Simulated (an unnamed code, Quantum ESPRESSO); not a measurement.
# STM maps of puckered SnSe, 1 layer, part 3 of 4

Wanted: constant-height and constant-current maps of puckered SnSe, 1 layer.

Quantum ESPRESSO 7.5; plane-wave DFT, PBE, GBRV ultrasoft pseudopotentials; geometry and cross-check by the unnamed code with PAW datasets.

So far. Step 2 (Relaxation with the unnamed code): The relaxation lowers the energy by 43 meV an atom. Step 4 (Electrostatic potential): The vacuum is flat to 0.1 meV/Å, so its level is well defined. Inside the slab the curve depends on the local part of the pseudopotentials; only the vacuum level has a meaning of its own.

## Step 5: Non-self-consistent run on a denser mesh

An energy window needs more k-points and empty bands than the ground state, and tightly converged tails in the vacuum.

The input, nscf.in:

```
&control
  prefix = 'nscf'
  outdir = './out'
  pseudo_dir = './pseudo'
  calculation = 'nscf'
/
&system
  ibrav = 0
  nat = 4
  ntyp = 2
  ecutwfc = 40
  ecutrho = 200
  occupations = 'smearing'
  smearing = 'gaussian'
  degauss = 0.01
  nbnd = 28
/
&electrons
  conv_thr = 1e-09
  mixing_beta = 0.4
  electron_maxstep = 120
  mixing_mode = 'local-TF'
  diago_full_acc = .true.
/
ATOMIC_SPECIES
  Sn  118.7100  sn_pbe_v1.4.uspp.F.UPF
  Se  78.9710  se_pbe_v1.uspp.F.UPF
CELL_PARAMETERS angstrom
  4.40000000000000 0.00000000000000 0.00000000000000
  0.00000000000000 4.29000000000000 0.00000000000000
  0.00000000000000 0.00000000000000 18.79360000000000
ATOMIC_POSITIONS crystal
  Sn  0.026648386823 0.000000000000 0.426537440051
  Se  0.473351613177 0.500000000000 0.429231788655
  Se  0.973351613177 0.000000000000 0.570768211345
  Sn  0.526648386823 0.500000000000 0.573462559949
K_POINTS automatic
  16 16 1 0 0 0
```

The run is started by

```console
> cp -r out/scf.save out/nscf.save
> cp out/scf.xml out/nscf.xml
> OMP_NUM_THREADS=1 mpirun -n 4 pw.x -nk 1 -in nscf.in > nscf.out
```

Log:

```text
[banner, memory and clock lines left out]
Program PWSCF v.7.5 starts
[citation notice left out]

[...]
Message from routine setup:
[...]
bravais-lattice index     =            0
     lattice parameter (alat)  =       8.3148  a.u.
     unit-cell volume          =    2393.9581 (a.u.)^3
     number of atoms/cell      =            4
     number of atomic types    =            2
     number of electrons       =        40.00
     number of Kohn-Sham states=           28
     kinetic-energy cutoff     =      40.0000  Ry
     charge density cutoff     =     200.0000  Ry
     Exchange-correlation= SLA  PW   PBE  PBE
                           (   1   4   3   4   0   0   0)

[...]
PseudoPot. # 1 for Sn read from file:
     ./pseudo/sn_pbe_v1.4.uspp.F.UPF
     Pseudo is Ultrasoft + core correction, Zval = 14.0
     Generated by new atomic code, or converted to UPF format
     Using radial grid of  891 points,  6 beta functions with:
                l(1) =   0
                l(2) =   0
                l(3) =   1
                l(4) =   1
                l(5) =   2
                l(6) =   2
     Q(r) pseudized with  8 coefficients,  rinner =    1.350   1.350   1.350
                                                       1.350   1.350

     PseudoPot. # 2 for Se read from file:
     ./pseudo/se_pbe_v1.uspp.F.UPF
     Pseudo is Ultrasoft + core correction, Zval =  6.0
     Generated by new atomic code, or converted to UPF format
     Using radial grid of  877 points,  6 beta functions with:
                l(1) =   0
                l(2) =   0
                l(3) =   1
                l(4) =   1
                l(5) =   2
                l(6) =   2
     Q(r) pseudized with  8 coefficients,  rinner =    1.300   1.300   1.300
                                                       1.300   1.300

     atomic species   valence    mass     pseudopotential
     Sn               14.00   118.71000     Sn( 1.00)
     Se                6.00    78.97100     Se( 1.00)

      4 Sym. Ops. (no inversion) found ( 2 have fractional translation)

[...]
number of k points=    81  Gaussian smearing, width (Ry)=  0.0100
[...]
Dense  grid:   114255 G-vectors     FFT dimensions: (  40,  40, 160)

     Smooth grid:    81903 G-vectors     FFT dimensions: (  36,  36, 144)

     The potential is recalculated from file :
     ./out/nscf.save/charge-density

     negative rho (up, down):  4.192E-04 0.000E+00
     Starting wfcs are   26 randomized atomic wfcs +    2 random wfcs

     Band Structure Calculation
     Davidson diagonalization with overlap
     c_bands:  1 eigenvalues not converged

     ethr =  2.50E-12,  avg # of iterations = 80.6

     End of band structure calculation

          k = 0.0000 0.0000 0.0000 ( 10263 PWs)   bands (ev):

   -21.9686 -21.9611 -21.9605 -21.9547 -21.9540 -21.9299 -21.9258 -21.9234
   -21.9137 -21.9104 -14.0057 -12.9756  -6.9770  -5.9448  -4.1328  -3.7592
    -3.7069  -2.5142  -2.5092  -1.2721   0.8312   2.6132   3.0548   3.2169
     3.5193   3.9093   3.9499   4.4761

          k = 0.0000 0.0641 0.0000 ( 10277 PWs)   bands (ev):

   -21.9681 -21.9609 -21.9607 -21.9554 -21.9533 -21.9300 -21.9258 -21.9231
   -21.9140 -21.9104 -13.9883 -12.9722  -7.0338  -6.0137  -4.1335  -3.7494
    -3.6459  -2.5317  -2.3911  -1.2847   0.8428   2.6829   3.0416   3.0878
     3.3253   3.9719   3.9764   4.4997

[...]
the Fermi energy is    -0.1989 ev
     (compare with:    -0.1655 eV, computed in scf)

[...]
```

Read from the output:

- Fermi energy: -0.1989 eV

## Step 6: States from -1 to 0 eV

plot_num = 10 sums |ψ|² between emin and emax. In the Tersoff-Hamann picture the current is taken as proportional to this sum, best at low bias; filled states show at negative sample bias.

The input, ildos0.in:

```
&inputpp
  prefix = 'nscf'
  outdir = './out'
  filplot = 'ildos0.dat'
  plot_num = 10
  emin = -1.1989
  emax = -0.1989
/
```

The run is started by

```console
> OMP_NUM_THREADS=1 mpirun -n 4 pp.x -in ildos0.in > ildos0.out
```

Log:

```text
[banner, memory and clock lines left out]
Program POST-PROC v.7.5 starts

          URL

     ./out/nscf.save/

     IMPORTANT: XC functional enforced from input :
     Exchange-correlation= PBE
                           (   1   4   3   4   0   0   0)
     Any further DFT definition will be discarded
     Please, verify this is what you really want

     negative rho (up, down):  4.192E-04 0.000E+00

     Calling punch_plot, plot_num =  10
     Writing data to file  ildos0.dat
     Message from routine chdens:
     namelist plot not found or invalid, exiting
```

This step gave:

| Item | Value |
| --- | --- |
| corrugation, -1 to 0 eV, current set at 3.5 Å | 1.095 Å |
| decay constant κ of the states from -1 to 0 eV (the density falls as exp(−2κz)) | 1.263 Å⁻¹ |

Window -1 to 0 eV. Table of planar mean of the window's density by height over the top atom:

```csv
height over the top atom (Å),planar mean of the window's density (e/Å³)
1.50,0.00147
1.70,9.1e-4
1.90,5.5e-4
2.10,3.3e-4
2.30,2.0e-4
2.50,1.2e-4
2.70,7.3e-5
2.90,4.4e-5
3.10,2.7e-5
3.30,1.6e-5
3.50,9.6e-6
3.70,5.8e-6
3.90,3.5e-6
4.10,2.1e-6
4.30,1.3e-6
4.50,7.5e-7
4.70,4.5e-7
4.90,2.7e-7
```

Density over a1 and a2. Window -1 to 0 eV about the Fermi level; constant height, 2.5 Å over the top atom.

Values in units of 1e-4 e/Å³, 12 rows by 16 columns, each cell a mean:
```
0.4 0.4 0.3 0.2 0.2 0.3 0.3 0.4 0.4 0.4 0.3 0.3 0.3 0.4 0.4 0.5
0.4 0.3 0.3 0.3 0.4 0.5 0.7 0.8 0.8 0.8 0.6 0.5 0.4 0.4 0.4 0.4
0.3 0.3 0.3 0.4 0.7 1.0 1.4 1.7 1.7 1.6 1.2 0.9 0.6 0.5 0.4 0.3
0.2 0.3 0.4 0.7 1.3 1.9 2.6 3.0 3.1 2.8 2.3 1.6 1.0 0.7 0.4 0.3
0.2 0.3 0.6 1.1 1.9 2.8 3.8 4.4 4.6 4.2 3.3 2.4 1.5 0.9 0.5 0.3
0.2 0.3 0.7 1.3 2.2 3.3 4.5 5.3 5.5 5.0 4.0 2.9 1.8 1.1 0.6 0.3
0.2 0.3 0.7 1.2 2.2 3.2 4.4 5.1 5.3 4.8 3.9 2.8 1.8 1.1 0.6 0.3
0.2 0.3 0.5 1.0 1.7 2.5 3.4 4.0 4.1 3.8 3.0 2.2 1.4 0.8 0.5 0.3
0.2 0.3 0.4 0.6 1.1 1.6 2.2 2.6 2.7 2.4 1.9 1.4 0.9 0.6 0.4 0.3
0.3 0.3 0.3 0.4 0.6 0.8 1.1 1.3 1.4 1.3 1.0 0.8 0.5 0.4 0.4 0.3
0.4 0.3 0.3 0.3 0.3 0.4 0.5 0.6 0.7 0.6 0.5 0.4 0.4 0.4 0.4 0.4
0.5 0.4 0.3 0.2 0.2 0.2 0.3 0.3 0.4 0.3 0.3 0.3 0.3 0.4 0.4 0.5
```
Columns: a1 from 0 to 0.975; rows upwards: a2 from 0 to 0.975.

Density over a1 and a2. Window -1 to 0 eV about the Fermi level; constant height, 3.5 Å over the top atom.

Ten even steps from '_' (0.16 × 1e-5 e/Å³) to '@' (3.08 × 1e-5 e/Å³), each cell a mean:
```
______________________........................______________
______________________..........................____________
__________________........::::::::::::::..........__________
______________......::::::::--------::::::::::......________
____________......::::------========------::::::......______
__________....::::------==++++++++++======----::::......____
________......::----==++++************++++==----::::....____
________....::----==++****############**++++==--::::......__
______....::::--==++**####%%%%@@%%%%%%##**++====--::::....__
______....::::--==++**##%%@@@@@@@@@@%%%%##**++==--::::......
______....::----==++**##%%@@@@@@@@@@@@%%##**++==--::::....__
______....::----==++**##%%@@@@@@@@@@%%%%##**++==--::::......
______....::::--==++**##%%%%%%@@@@%%%%##****++==--::::....__
______......::----==++**####%%%%%%%%##****++==----::......__
________....::::--====++******####****++++====--::::....____
__________....::::--====++++++****++++++==----::::........__
____________....::::----================----::::......______
____________......::::::::--------------::::::......________
________________......::::::::::::::::::::........__________
____________________..............::............____________
______________________........................______________
______________________......................________________
```
Columns: a1 from 0 to 0.975; rows upwards: a2 from 0 to 0.975.

Tip height over the top atom over a1 and a2. Window -1 to 0 eV about the Fermi level; constant current, set by the mean density at 3.5 Å.

Ten even steps from '0' (2.86 Å) to '9' (3.91 Å), each cell a mean:
```
111100000112233334333222211211
111100001223344444443332221111
111000112334455555554433322111
110001223455566666665544322111
000012344566677777766555433211
001123445667778888777665543221
101123456777888888887776544321
101234566788899999988876654321
112344667788999999998877654432
112345677889999999999887655432
212345677889999999999887665432
112345677889999999999887665432
112345667889999999998887655432
111234567788899999998877654321
101234566778888998888776554321
001123456677888888887766543221
000112345566777777776665443211
000011234456666676666554432211
110001122344555556555443322111
111000011233444444444332222111
111100000122333334333222211211
111000000011233333333222221111
```
Columns: a1 from 0 to 0.975; rows upwards: a2 from 0 to 0.975.

Density of the states in the window in the ca plane at fractional y = 0.000, with atoms of Sn and Se within 0.2 Å of it.

Ten steps, logarithmic in the rise over the least value, from '0' (0.00 × 1e-2 Å⁻³) to '9' (6.00 × 1e-2 Å⁻³), each cell a mean:
```
00000000000001357754433569653100000000000000
00000000000001246776534788753100000000000000
00000000000000124554324677641000000000000000
00000000000000011222223455420000000000000000
00000000000000000122222332210000000000000000
00000000000000001223333332210000000000000000
00000000000000122333333444421000000000000000
00000000000001235554434677642000000000000000
00000000000001356643334688753100000000000000
00000000000001367698233569653100000000000000
```
Columns run along c (18.8 Å), rows up along a (4.4 Å). Atoms in or near the plane, at fractional coordinates: Sn at (0.43, 0.03), Se at (0.57, 0.97).

Shared out to the nearest atoms, the density of the states in the window (by size) has 61 % on Se; its largest share on one atom is 30 % (Se3), and it takes 3 of the 4 atoms to pass 80 %.

## Step 7: States from 0 to 1 eV

The input, ildos1.in:

```
&inputpp
  prefix = 'nscf'
  outdir = './out'
  filplot = 'ildos1.dat'
  plot_num = 10
  emin = -0.1989
  emax = 0.8011
/
```

The run is started by

```console
> OMP_NUM_THREADS=1 mpirun -n 4 pp.x -in ildos1.in > ildos1.out
```

This step gave:

- corrugation, 0 to 1 eV, current set at 3.5 Å: 0.4207 Å
- decay constant κ of the states from 0 to 1 eV (the density falls as exp(−2κz)): 1.024 Å⁻¹

Window 0 to 1 eV. Planar mean of the window's density against height over the top atom:

```csv
height over the top atom (Å),planar mean of the window's density (e/Å³)
1.50,0.00123
1.70,8.3e-4
1.90,5.6e-4
2.10,3.7e-4
2.30,2.5e-4
2.50,1.7e-4
2.70,1.1e-4
2.90,7.6e-5
3.10,5.1e-5
3.30,3.4e-5
3.50,2.2e-5
3.70,1.5e-5
3.90,9.7e-6
4.10,6.3e-6
4.30,4.1e-6
4.50,2.7e-6
4.70,1.8e-6
4.90,1.2e-6
```

Density over a1 and a2. Window 0 to 1 eV about the Fermi level; constant height, 2.5 Å over the top atom.

Values in units of 1e-4 e/Å³, 12 rows by 16 columns, each cell a mean:
```
1.0 1.2 1.4 1.7 2.0 2.3 2.4 2.4 2.3 2.1 1.8 1.5 1.2 1.0 0.9 0.9
1.1 1.3 1.5 1.8 2.1 2.3 2.4 2.4 2.3 2.1 1.8 1.6 1.3 1.1 1.0 1.0
1.4 1.5 1.7 1.9 2.1 2.2 2.3 2.2 2.1 2.0 1.8 1.6 1.4 1.3 1.3 1.3
1.6 1.7 1.9 2.0 2.1 2.1 2.0 1.9 1.7 1.7 1.6 1.6 1.6 1.6 1.6 1.6
1.8 1.9 2.0 2.0 2.0 1.9 1.7 1.4 1.3 1.3 1.4 1.5 1.7 1.7 1.8 1.8
1.9 2.0 2.1 2.1 2.0 1.8 1.4 1.2 1.0 1.0 1.2 1.4 1.7 1.8 1.9 1.9
1.9 2.0 2.0 2.1 2.0 1.8 1.5 1.2 1.0 1.1 1.2 1.5 1.7 1.8 1.9 1.9
1.8 1.9 2.0 2.0 2.0 1.9 1.8 1.6 1.4 1.4 1.4 1.5 1.6 1.7 1.7 1.7
1.6 1.7 1.8 2.0 2.1 2.1 2.1 2.0 1.9 1.8 1.7 1.6 1.5 1.5 1.5 1.5
1.3 1.4 1.6 1.9 2.1 2.2 2.3 2.3 2.2 2.0 1.8 1.6 1.4 1.3 1.2 1.2
1.1 1.2 1.5 1.8 2.1 2.3 2.4 2.4 2.3 2.1 1.8 1.5 1.3 1.1 1.0 1.0
1.0 1.1 1.4 1.7 2.0 2.3 2.4 2.4 2.3 2.1 1.8 1.5 1.2 1.0 0.9 0.9
```
Columns: a1 from 0 to 0.975; rows upwards: a2 from 0 to 0.975.

Density over a1 and a2. Window 0 to 1 eV about the Fermi level; constant height, 3.5 Å over the top atom.

Ten even steps from '0' (1.28 × 1e-5 e/Å³) to '9' (2.98 × 1e-5 e/Å³), each cell a mean:
```
555667889999999888766554444444
555677889999999887666554444444
556677888999888877665554444444
556677788888887766655444444444
566677777887776655544444444455
666677777776655544444344444555
666777776665544333333333444555
666777766554332222222233444556
667776665543321111111223345556
666676665443210000001223344566
667776655433210000000123345566
667776665433210000001123344556
667776665543221100011223344556
666777666544322111112233444556
666677766655443322222333444555
666777777666554443333333444555
566677777777766554444444444455
556677788888777666554444444445
556677888888888777655544444444
555677888999998877665554444444
555667889999999887766554444444
555667889999999988766554444444
```
Columns: a1 from 0 to 0.975; rows upwards: a2 from 0 to 0.975.

Tip height over the top atom over a1 and a2. Window 0 to 1 eV about the Fermi level; constant current, set by the mean density at 3.5 Å.

Ten even steps from '0' (3.22 Å) to '9' (3.63 Å), each cell a mean:
```
667788999999999998877665555555
667788899999999988777665555555
667788899999999888776665555556
667788889998888877766655555556
677788888888877776665555555566
777778888877776655555555556666
777778877776655544444445556666
777787777666544333333444556667
778877776655432211122344556667
777777776654321100012334556677
778877776554321000011234556677
777777776554321000011234556677
777777776654332111112334556677
777777777665443322223344556667
777788877766554443334444556667
777778888777666555544455556666
777788888888777666655555555566
677788888888888777666555555566
667788899999998887776665555556
667788899999999988777665555556
667788999999999988877665555555
667788999999999998877665555555
```
Columns: a1 from 0 to 0.975; rows upwards: a2 from 0 to 0.975.

## Step 8: Image for the window -0.3 to 0 eV

The input, ildos2.in:

```
&inputpp
  prefix = 'nscf'
  outdir = './out'
  filplot = 'ildos2.dat'
  plot_num = 10
  emin = -0.4989
  emax = -0.1989
/
```

The run is started by

```console
> OMP_NUM_THREADS=1 mpirun -n 4 pp.x -in ildos2.in > ildos2.out
```

Window -0.3 to 0 eV. The planar mean of the window's density stays at 0 e/Å³ for height over the top atom from 1.5 to 4.9 Å.

The density is 0 e/Å³ all over the map of a1 and a2.

## Step 9: States from 0 to 2.2 eV

The input, ildos3.in:

```
&inputpp
  prefix = 'nscf'
  outdir = './out'
  filplot = 'ildos3.dat'
  plot_num = 10
  emin = -0.1989
  emax = 2.0011
/
```

The run is started by

```console
> OMP_NUM_THREADS=1 mpirun -n 4 pp.x -in ildos3.in > ildos3.out
```

Read from the output:

```
corrugation, 0 to 2.2 eV, current set at 2.5 Å                                   : 0.6639 Å
corrugation, 0 to 2.2 eV, current set at 3.5 Å                                   : 0.3648 Å
decay constant κ of the states from 0 to 2.2 eV (the density falls as exp(−2κz)) : 0.8035 Å⁻¹
```

Window 0 to 2.2 eV. Table of planar mean of the window's density by height over the top atom:

```
height over the top atom (Å)  planar mean of the window's density (e/Å³)
                        1.50                                      0.0190
                        1.70                                      0.0152
                        1.90                                      0.0119
                        2.10                                     0.00912
                        2.30                                     0.00694
                        2.50                                     0.00522
                        2.70                                     0.00389
                        2.90                                     0.00287
                        3.10                                     0.00210
                        3.30                                     0.00152
                        3.50                                     0.00109
                        3.70                                      7.8e-4
                        3.90                                      5.6e-4
                        4.10                                      3.9e-4
                        4.30                                      2.8e-4
                        4.50                                      2.0e-4
                        4.70                                      1.4e-4
                        4.90                                      9.7e-5
```

Tip height over the top atom over a1 and a2. Window 0 to 2.2 eV about the Fermi level; constant current, set by the mean density at 2.5 Å.

Values in Å, 12 rows by 16 columns, each cell a mean:
```
2.26 2.22 2.20 2.19 2.21 2.25 2.29 2.33 2.36 2.37 2.37 2.37 2.35 2.34 2.31 2.29
2.25 2.22 2.22 2.24 2.29 2.35 2.41 2.45 2.47 2.48 2.47 2.44 2.40 2.37 2.32 2.28
2.24 2.23 2.26 2.32 2.40 2.47 2.54 2.58 2.61 2.61 2.59 2.55 2.48 2.42 2.34 2.28
2.24 2.25 2.31 2.40 2.50 2.58 2.66 2.70 2.72 2.72 2.69 2.65 2.57 2.48 2.38 2.30
2.25 2.27 2.35 2.45 2.57 2.66 2.73 2.78 2.80 2.80 2.77 2.72 2.63 2.54 2.42 2.32
2.26 2.28 2.37 2.48 2.60 2.69 2.77 2.81 2.83 2.83 2.80 2.75 2.66 2.56 2.44 2.33
2.26 2.28 2.37 2.48 2.59 2.68 2.76 2.81 2.83 2.83 2.80 2.74 2.66 2.56 2.43 2.33
2.25 2.26 2.34 2.44 2.55 2.64 2.71 2.76 2.78 2.78 2.75 2.70 2.62 2.52 2.41 2.31
2.24 2.24 2.29 2.37 2.47 2.55 2.62 2.67 2.69 2.69 2.67 2.62 2.55 2.46 2.37 2.29
2.24 2.23 2.25 2.29 2.36 2.43 2.50 2.54 2.57 2.57 2.55 2.51 2.46 2.40 2.34 2.28
2.25 2.22 2.21 2.22 2.26 2.31 2.37 2.41 2.43 2.44 2.43 2.41 2.39 2.35 2.32 2.29
2.26 2.23 2.20 2.18 2.20 2.23 2.27 2.31 2.34 2.35 2.36 2.35 2.34 2.33 2.31 2.29
```
Columns: a1 from 0 to 0.975; rows upwards: a2 from 0 to 0.975.

(Part 3 of 4 ends here.)

[Logs are printed without paths, hosts, clocks, repeated set-up lines and the standing remarks that a program may print on its own settings, such as how far it seeks lower states.]

[Hosts, paths, dates, database ids (printed as entryN), source tags and the programs' standing remarks are cut or masked in the printed files.]

[Maps of the electrostatic potential energy from the unnamed code leave out the sawtooth potential of an applied field or a dipole correction, so their vacuum need not be flat; planar profiles and work functions include it.]
